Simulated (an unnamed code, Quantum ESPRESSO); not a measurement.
# Complex bands of ZrO2, fluorite type, lattice constant set to 5.143 Å, part 2 of 3

How good a tunnel barrier is ZrO2, fluorite type, lattice constant set to 5.143 Å?

Quantum ESPRESSO 7.5; plane-wave DFT, LDA, GBRV ultrasoft pseudopotentials; cross-check by the unnamed code with PAW datasets.

So far. Step 2 (Ground state): The run needed 16 iterations to bring the estimated error under 1e-09 Ry.

## 3. Complex band structure

Level of this step: complex band structure by pwcond; plane-wave DFT, LDA, GBRV ultrasoft pseudopotentials (Quantum ESPRESSO).

ikind = 0 solves one period of the crystal for all kz, real and complex, at each energy and k across. ewind and epsproj trim the two-dimensional plane-wave basis; nz1 sets the subslabs.

Input file cbs.in:

```
&inputcond
  outdir = './out'
  prefixl = 'scf'
  band_file = 'cbs'
  ikind = 0
  ewind = 4.0
  epsproj = 1e-05
  nz1 = 7
  energy0 = 7.44
  denergy = -0.24
/
4
  0.00000000 0.00000000 1.00000000
  0.50000000 0.00000000 1.00000000
  0.50000000 0.50000000 1.00000000
  0.25000000 0.00000000 1.00000000
40
```

Started as:

```
OMP_NUM_THREADS=1 mpirun -n 2 pwcond.x -in cbs.in > cbs.out
```

The program printed:

```text
[banner, memory and clock lines left out]
Program PWCOND v.7.5 starts

          URL

     ./out/scf.save/

     IMPORTANT: XC functional enforced from input :
     Exchange-correlation= PZ
                           (   1   1   0   0   0   0   0)
     Any further DFT definition will be discarded
     Please, verify this is what you really want

     Check: negative core charge=   -0.000004

     negative rho (up, down):  1.324E-01 0.000E+00
     Reading collected, re-writing distributed wavefunctions

===== INPUT FILE containing the left lead =====

     GEOMETRY:

     lattice parameter (alat)  =       6.8723  a.u.
     the volume                =     459.0037 (a.u.)^3
     the cross section         =      47.2281 (a.u.)^2
     l of the unit cell        =       1.4142 (alat)
     number of atoms/cell      =            6
     number of atomic types    =            2

     crystal axes: (cart. coord. in units of alat)
               a(1) = (  1.0000  0.0000  0.0000 )
               a(2) = (  0.0000  1.0000  0.0000 )
               a(3) = (  0.0000  0.0000  1.4142 )

   Cartesian axes

     site n.     atom                  positions (alat units)
          1        Zr     tau(  1)=(  0.0000  0.0000  1.4142  )
          2        O      tau(  2)=(  0.5000  0.0000  0.3536  )
          3        O      tau(  3)=(  0.0000  0.5000  0.3536  )
          4        Zr     tau(  4)=(  0.5000  0.5000  0.7071  )
          5        O      tau(  5)=(  0.5000  0.0000  1.0607  )
          6        O      tau(  6)=(  0.0000  0.5000  1.0607  )

     nr1s                      =           27
     nr2s                      =           27
     nr3s                      =           40
     nr1sx                     =           27
     nr2sx                     =           27
     nr3sx                     =           40
     nr1                       =           32
     nr2                       =           32
     nr3                       =           45
     nr1x                      =           32
     nr2x                      =           32
     nr3x                      =           45

 _______________________________
  Radii of nonlocal spheres:

     type       ibeta     ang. mom.          radius (alat units)
       Zr         1         0                    0.3247
       Zr         2         0                    0.3247
       Zr         3         1                    0.3247
       Zr         4         1                    0.3247
       Zr         5         2                    0.3247
       Zr         6         2                    0.3247
       O          1         0                    0.1823
       O          2         0                    0.1823
       O          3         1                    0.1823
       O          4         1                    0.1823
       O          5         2                    0.1823
----- General information -----

----- Complex band structure calculation -----

     nrx                       =           27
     nry                       =           27
     nz1                       =            7

     energy0               =         7.4E+00
     denergy               =        -2.4E-01
     nenergy               =         40
     ecut2d                =         4.0E+01
     ewind                 =         4.0E+00
     epsproj               =         1.0E-05

     number of k_|| points=    4
                       cryst. coord.
        k(    1) = (   0.0000000   0.0000000), wk =   0.2500000
        k(    2) = (   0.5000000   0.0000000), wk =   0.2500000
        k(    3) = (   0.5000000   0.5000000), wk =   0.2500000
        k(    4) = (   0.2500000   0.0000000), wk =   0.2500000
----- Information about left lead -----

     nocros                   =           18
     noins                    =           70
     norb                     =          106
     norbf                    =          106
     nrz                      =           40

      iorb      type   ibeta   ang. mom.   m       position (alat)
        1        1       1        0        1   taunew(   1)=(  0.0000  0.0000  0.0000)
        2        1       2        0        1   taunew(   2)=(  0.0000  0.0000  0.0000)
        3        1       3        1        1   taunew(   3)=(  0.0000  0.0000  0.0000)
        4        1       3        1        2   taunew(   4)=(  0.0000  0.0000  0.0000)
        5        1       3        1        3   taunew(   5)=(  0.0000  0.0000  0.0000)
        6        1       4        1        1   taunew(   6)=(  0.0000  0.0000  0.0000)
        7        1       4        1        2   taunew(   7)=(  0.0000  0.0000  0.0000)
        8        1       4        1        3   taunew(   8)=(  0.0000  0.0000  0.0000)
        9        1       5        2        1   taunew(   9)=(  0.0000  0.0000  0.0000)
       10        1       5        2        2   taunew(  10)=(  0.0000  0.0000  0.0000)
       11        1       5        2        3   taunew(  11)=(  0.0000  0.0000  0.0000)
       12        1       5        2        4   taunew(  12)=(  0.0000  0.0000  0.0000)
       13        1       5        2        5   taunew(  13)=(  0.0000  0.0000  0.0000)
       14        1       6        2        1   taunew(  14)=(  0.0000  0.0000  0.0000)
       15        1       6        2        2   taunew(  15)=(  0.0000  0.0000  0.0000)
       16        1       6        2        3   taunew(  16)=(  0.0000  0.0000  0.0000)
       17        1       6        2        4   taunew(  17)=(  0.0000  0.0000  0.0000)
       18        1       6        2        5   taunew(  18)=(  0.0000  0.0000  0.0000)
       19        2       1        0        1   taunew(  19)=(  0.5000  0.0000  0.3536)
       20        2       2        0        1   taunew(  20)=(  0.5000  0.0000  0.3536)
       21        2       3        1        1   taunew(  21)=(  0.5000  0.0000  0.3536)
       22        2       3        1        2   taunew(  22)=(  0.5000  0.0000  0.3536)
       23        2       3        1        3   taunew(  23)=(  0.5000  0.0000  0.3536)
       24        2       4        1        1   taunew(  24)=(  0.5000  0.0000  0.3536)
       25        2       4        1        2   taunew(  25)=(  0.5000  0.0000  0.3536)
       26        2       4        1        3   taunew(  26)=(  0.5000  0.0000  0.3536)
       27        2       5        2        1   taunew(  27)=(  0.5000  0.0000  0.3536)
       28        2       5        2        2   taunew(  28)=(  0.5000  0.0000  0.3536)
       29        2       5        2        3   taunew(  29)=(  0.5000  0.0000  0.3536)
       30        2       5        2        4   taunew(  30)=(  0.5000  0.0000  0.3536)
       31        2       5        2        5   taunew(  31)=(  0.5000  0.0000  0.3536)
[...]
40        2       5        2        1   taunew(  40)=(  0.0000  0.5000  0.3536)
       41        2       5        2        2   taunew(  41)=(  0.0000  0.5000  0.3536)
       42        2       5        2        3   taunew(  42)=(  0.0000  0.5000  0.3536)
       43        2       5        2        4   taunew(  43)=(  0.0000  0.5000  0.3536)
       44        2       5        2        5   taunew(  44)=(  0.0000  0.5000  0.3536)
       45        1       1        0        1   taunew(  45)=(  0.5000  0.5000  0.7071)
       46        1       2        0        1   taunew(  46)=(  0.5000  0.5000  0.7071)
       47        1       3        1        1   taunew(  47)=(  0.5000  0.5000  0.7071)
       48        1       3        1        2   taunew(  48)=(  0.5000  0.5000  0.7071)
       49        1       3        1        3   taunew(  49)=(  0.5000  0.5000  0.7071)
       50        1       4        1        1   taunew(  50)=(  0.5000  0.5000  0.7071)
       51        1       4        1        2   taunew(  51)=(  0.5000  0.5000  0.7071)
       52        1       4        1        3   taunew(  52)=(  0.5000  0.5000  0.7071)
       53        1       5        2        1   taunew(  53)=(  0.5000  0.5000  0.7071)
       54        1       5        2        2   taunew(  54)=(  0.5000  0.5000  0.7071)
       55        1       5        2        3   taunew(  55)=(  0.5000  0.5000  0.7071)
       56        1       5        2        4   taunew(  56)=(  0.5000  0.5000  0.7071)
       57        1       5        2        5   taunew(  57)=(  0.5000  0.5000  0.7071)
       58        1       6        2        1   taunew(  58)=(  0.5000  0.5000  0.7071)
       59        1       6        2        2   taunew(  59)=(  0.5000  0.5000  0.7071)
       60        1       6        2        3   taunew(  60)=(  0.5000  0.5000  0.7071)
       61        1       6        2        4   taunew(  61)=(  0.5000  0.5000  0.7071)
       62        1       6        2        5   taunew(  62)=(  0.5000  0.5000  0.7071)
       63        2       1        0        1   taunew(  63)=(  0.5000  0.0000  1.0607)
       64        2       2        0        1   taunew(  64)=(  0.5000  0.0000  1.0607)
       65        2       3        1        1   taunew(  65)=(  0.5000  0.0000  1.0607)
       66        2       3        1        2   taunew(  66)=(  0.5000  0.0000  1.0607)
       67        2       3        1        3   taunew(  67)=(  0.5000  0.0000  1.0607)
       68        2       4        1        1   taunew(  68)=(  0.5000  0.0000  1.0607)
       69        2       4        1        2   taunew(  69)=(  0.5000  0.0000  1.0607)
       70        2       4        1        3   taunew(  70)=(  0.5000  0.0000  1.0607)
       71        2       5        2        1   taunew(  71)=(  0.5000  0.0000  1.0607)
       72        2       5        2        2   taunew(  72)=(  0.5000  0.0000  1.0607)
       73        2       5        2        3   taunew(  73)=(  0.5000  0.0000  1.0607)
       74        2       5        2        4   taunew(  74)=(  0.5000  0.0000  1.0607)
       75        2       5        2        5   taunew(  75)=(  0.5000  0.0000  1.0607)
       76        2       1        0        1   taunew(  76)=(  0.0000  0.5000  1.0607)
       77        2       2        0        1   taunew(  77)=(  0.0000  0.5000  1.0607)
       78        2       3        1        1   taunew(  78)=(  0.0000  0.5000  1.0607)
       79        2       3        1        2   taunew(  79)=(  0.0000  0.5000  1.0607)
       80        2       3        1        3   taunew(  80)=(  0.0000  0.5000  1.0607)
       81        2       4        1        1   taunew(  81)=(  0.0000  0.5000  1.0607)
       82        2       4        1        2   taunew(  82)=(  0.0000  0.5000  1.0607)
       83        2       4        1        3   taunew(  83)=(  0.0000  0.5000  1.0607)
       84        2       5        2        1   taunew(  84)=(  0.0000  0.5000  1.0607)
       85        2       5        2        2   taunew(  85)=(  0.0000  0.5000  1.0607)
       86        2       5        2        3   taunew(  86)=(  0.0000  0.5000  1.0607)
       87        2       5        2        4   taunew(  87)=(  0.0000  0.5000  1.0607)
       88        2       5        2        5   taunew(  88)=(  0.0000  0.5000  1.0607)
       89        1       1        0        1   taunew(  89)=(  0.0000  0.0000  1.4142)
       90        1       2        0        1   taunew(  90)=(  0.0000  0.0000  1.4142)
       91        1       3        1        1   taunew(  91)=(  0.0000  0.0000  1.4142)
       92        1       3        1        2   taunew(  92)=(  0.0000  0.0000  1.4142)
       93        1       3        1        3   taunew(  93)=(  0.0000  0.0000  1.4142)
       94        1       4        1        1   taunew(  94)=(  0.0000  0.0000  1.4142)
       95        1       4        1        2   taunew(  95)=(  0.0000  0.0000  1.4142)
       96        1       4        1        3   taunew(  96)=(  0.0000  0.0000  1.4142)
       97        1       5        2        1   taunew(  97)=(  0.0000  0.0000  1.4142)
       98        1       5        2        2   taunew(  98)=(  0.0000  0.0000  1.4142)
       99        1       5        2        3   taunew(  99)=(  0.0000  0.0000  1.4142)
      100        1       5        2        4   taunew( 100)=(  0.0000  0.0000  1.4142)
      101        1       5        2        5   taunew( 101)=(  0.0000  0.0000  1.4142)
      102        1       6        2        1   taunew( 102)=(  0.0000  0.0000  1.4142)
      103        1       6        2        2   taunew( 103)=(  0.0000  0.0000  1.4142)
      104        1       6        2        3   taunew( 104)=(  0.0000  0.0000  1.4142)
      105        1       6        2        4   taunew( 105)=(  0.0000  0.0000  1.4142)
      106        1       6        2        5   taunew( 106)=(  0.0000  0.0000  1.4142)
 ngper, shell number =          145          23
 ngper, n2d =          145         124
---  E-Ef =    7.4400000  k =    0.0000000   0.0000000
---  ie =          1  ik =          1
 Nchannels of the left tip =            4
 Right moving states:
   k1(2pi/a)   k2(2pi/a)   E-Ef (eV)
   0.3691267   0.0000000   7.4400000
   0.4212963   0.0000000   7.4400000
   0.4271376   0.0000000   7.4400000
   0.4271376   0.0000000   7.4400000
 Left moving states:
   k1(2pi/a)   k2(2pi/a)   E-Ef (eV)
  -0.3691269   0.0000000   7.4400000
  -0.4212964   0.0000000   7.4400000
  -0.4271376   0.0000000   7.4400000
  -0.4271376   0.0000000   7.4400000

---  E-Ef =    7.2000000  k =    0.0000000   0.0000000
---  ie =          2  ik =          1
 Nchannels of the left tip =            4
 Right moving states:
   k1(2pi/a)   k2(2pi/a)   E-Ef (eV)
   0.3003589   0.0000000   7.2000000
   0.3003589   0.0000000   7.2000000
   0.3234271   0.0000000   7.2000000
   0.3776691   0.0000000   7.2000000
 Left moving states:
   k1(2pi/a)   k2(2pi/a)   E-Ef (eV)
  -0.3003588   0.0000000   7.2000000
  -0.3003588   0.0000000   7.2000000
  -0.3234272   0.0000000   7.2000000
  -0.3776692   0.0000000   7.2000000
[... further energies and points left out ...]
---  E-Ef =   -1.6800000  k =    0.2500000   0.0000000
---  ie =         39  ik =          4
 Nchannels of the left tip =            3
 Right moving states:
   k1(2pi/a)   k2(2pi/a)   E-Ef (eV)
   0.2073249   0.0000000  -1.6800000
  -0.2651240  -0.0000000  -1.6800000
  -0.3398255  -0.0000000  -1.6800000
 Left moving states:
   k1(2pi/a)   k2(2pi/a)   E-Ef (eV)
  -0.2073249   0.0000000  -1.6800000
   0.2651238  -0.0000000  -1.6800000
   0.3398254   0.0000000  -1.6800000

---  E-Ef =   -1.9200000  k =    0.2500000   0.0000000
---  ie =         40  ik =          4
 Nchannels of the left tip =            3
 Right moving states:
   k1(2pi/a)   k2(2pi/a)   E-Ef (eV)
   0.1283793   0.0000000  -1.9200000
  -0.3155900  -0.0000000  -1.9200000
  -0.3787894  -0.0000000  -1.9200000
 Left moving states:
   k1(2pi/a)   k2(2pi/a)   E-Ef (eV)
  -0.1283793   0.0000000  -1.9200000
   0.3155899  -0.0000000  -1.9200000
   0.3787894   0.0000000  -1.9200000

Note: The following floating-point exceptions are signalling: IEEE_UNDERFLOW_FLAG IEEE_DENORMAL
Note: The following floating-point exceptions are signalling: IEEE_UNDERFLOW_FLAG IEEE_DENORMAL
```

Read from the output:

```
peak of the smallest κ at the zone centre : 0.262 Å⁻¹
energy of the peak at the zone centre     : 1.68 eV
peak of the smallest κ at (1/2, 0)        : 0.466 Å⁻¹
peak of the smallest κ at (1/2, 1/2)      : 0.524 Å⁻¹
peak of the smallest κ at (1/4, 0)        : 0.321 Å⁻¹
```

K across = (0, 0) in the cell's reciprocal vectors; values within 0.0025 1/Å of each other count once, columns are sorted by size at each energy, a dash where no further value was kept. The Im kz of the slowest decaying states by energy, zero at the highest filled level of the SCF mesh:

```csv
energy (eV),decay 1 (Å⁻¹),decay 2 (Å⁻¹),decay 3 (Å⁻¹)
-1.92,0.205,0.825,1.01
-1.68,0.155,0.782,1
-1.20,0.669,0.968,1.11
-0.96,0.585,0.95,1.08
-0.72,0.45,0.933,1.06
-0.24,0.129,0.374,0.895
0.00,0.015,0.169,0.464
0.24,0.13,0.198,0.521
0.72,0.213,0.235,0.595
0.96,0.24,0.247,0.621
1.20,0.256,0.261,0.642
1.68,0.262,0.292,0.673
1.92,0.259,0.302,0.659
2.16,0.251,0.311,0.621
2.64,0.213,0.32,0.518
2.88,0.171,0.321,0.389
3.36,0.271,0.317,0.564
3.60,0.312,0.526,0.708
3.84,0.303,0.488,0.705
4.32,0.278,0.289,0.422
4.56,0.143,0.259,0.349
4.80,0.235,0.313,0.361
5.28,0.16,0.296,0.438
5.52,0.085,0.256,0.453
5.76,0.205,0.463,0.56
6.24,0.475,0.556,0.62
6.48,0.478,0.517,0.642
6.72,0.462,0.479,0.661
7.20,0.479,0.578,0.689
7.44,0.479,0.643,0.7
```

K across = (0, 0) in the cell's reciprocal vectors. Re kz of states that move upwards against energy, zero at the highest filled level of the SCF mesh:

```csv
energy (eV),channel 1 (Å⁻¹),channel 2 (Å⁻¹),channel 3 (Å⁻¹),channel 4 (Å⁻¹)
-1.92,-0.446,-0.337,-,-
-1.20,-0.330,-0.217,0.220,0.220
-0.48,-0.195,-,-,-
0.00,-,-,-,-
0.72,-,-,-,-
1.44,-,-,-,-
2.16,-,-,-,-
2.88,-,-,-,-
3.36,0.172,0.329,-,-
4.08,-0.429,-,-,-
4.80,-,-,-,-
5.52,-,-,-,-
6.00,0.193,-,-,-
6.72,0.274,0.359,-,-
7.44,0.451,0.515,0.522,0.522
```

K across = (1/2, 0) in the cell's reciprocal vectors; values within 0.0025 1/Å of each other count once, columns are sorted by size at each energy, a dash where no further value was kept. Table of Im kz of the slowest decaying states by energy, zero at the highest filled level of the SCF mesh:

```csv
energy (eV),decay 1 (Å⁻¹),decay 2 (Å⁻¹),decay 3 (Å⁻¹)
-1.92,0.112,0.132,1.17
-1.44,0.185,0.384,1.13
-0.96,0.32,0.5,1.09
-0.48,0.155,0.39,0.572
-0.24,0.252,0.413,0.598
0.00,0.315,0.431,0.619
0.24,0.362,0.445,0.634
0.72,0.43,0.462,0.652
1.20,0.466,0.479,0.655
1.68,0.457,0.512,0.646
2.16,0.436,0.526,0.632
2.64,0.397,0.501,0.631
2.88,0.368,0.467,0.637
3.36,0.278,0.329,0.616
3.84,0.293,0.361,0.683
4.32,0.431,0.713,1.45
4.80,0.259,0.415,0.745
5.28,0.355,0.367,0.773
5.76,0.206,0.425,0.797
6.00,0.27,0.444,0.807
6.48,0.028,0.351,0.464
6.96,0.365,0.458,0.831
7.44,0.357,0.408,0.832
```

K across = (1/2, 1/2) in the cell's reciprocal vectors; values within 0.0025 1/Å of each other count once, columns are sorted by size at each energy, a dash where no further value was kept. Im kz of the slowest decaying states against energy, zero at the highest filled level of the SCF mesh:

```csv
energy (eV),decay 1 (Å⁻¹),decay 2 (Å⁻¹),decay 3 (Å⁻¹)
-1.92,0.395,0.633,0.638
-1.68,0.422,0.467,0.476
-1.20,0.291,0.305,0.313
-0.96,0.388,0.403,0.479
-0.72,0.411,0.458,0.493
-0.24,0.185,0.205,0.512
0.00,0.518,0.602,1.31
0.24,0.378,0.388,0.522
0.72,0.524,0.581,0.585
0.96,0.522,0.637,0.64
1.20,0.517,0.68,0.746
1.68,0.499,0.74,-
1.92,0.486,0.761,0.806
2.16,0.468,0.779,0.823
2.64,0.414,0.803,0.854
2.88,0.374,0.81,0.867
3.36,0.224,0.818,-
3.60,0.765,0.818,0.9
3.84,0.702,0.816,0.909
4.32,0.046,0.506,0.805
4.56,0.287,0.796,0.87
4.80,0.439,0.784,0.822
5.28,0.55,0.693,0.752
5.52,0.301,0.583,0.73
5.76,0.607,0.703,0.918
6.24,0.624,0.641,0.934
6.48,0.564,0.653,0.931
6.72,0.47,0.662,0.927
7.20,0.176,0.188,0.674
7.44,0.257,0.449,0.453
```

K across = (1/4, 0) in the cell's reciprocal vectors; values within 0.0025 1/Å of each other count once, columns are sorted by size at each energy, a dash where no further value was kept. Table of Im kz of the slowest decaying states by energy, zero at the highest filled level of the SCF mesh:

```csv
energy (eV),decay 1 (Å⁻¹),decay 2 (Å⁻¹),decay 3 (Å⁻¹)
-1.92,0.38,0.394,0.68
-1.68,0.126,0.287,0.656
-1.20,0.059,0.675,1.36
-0.96,0.21,0.429,0.723
-0.72,0.308,0.516,0.751
-0.24,0.09,0.137,0.41
0.00,0.171,0.189,0.441
0.24,0.22,0.225,0.466
0.72,0.274,0.283,0.498
0.96,0.291,0.305,0.508
1.20,0.304,0.323,0.514
1.68,0.319,0.347,0.517
1.92,0.321,0.355,0.513
2.16,0.32,0.359,0.506
2.64,0.3,0.358,0.478
2.88,0.278,0.35,0.455
3.36,0.171,0.307,0.374
3.60,0.246,0.289,0.57
3.84,0.532,0.676,0.707
4.32,0.285,0.533,0.61
4.56,0.106,0.345,0.553
4.80,0.238,0.372,0.481
5.28,0.344,0.379,0.382
5.52,0.334,0.364,0.371
5.76,0.255,0.336,0.364
6.24,0.189,0.296,0.396
6.48,0.371,0.384,0.441
6.72,0.357,0.407,0.424
7.20,0.174,0.187,0.399
7.44,0.203,0.398,0.447
```

(Continued in part 3 of 3.)

[Logs are printed without paths, hosts, clocks, repeated set-up lines and the standing remarks that a program may print on its own settings, such as how far it seeks lower states.]

[Hosts, paths, dates, database ids (printed as entryN), source tags and the programs' standing remarks are cut or masked in the printed files.]

[Maps of the electrostatic potential energy from the unnamed code leave out the sawtooth potential of an applied field or a dipole correction, so their vacuum need not be flat; planar profiles and work functions include it.]
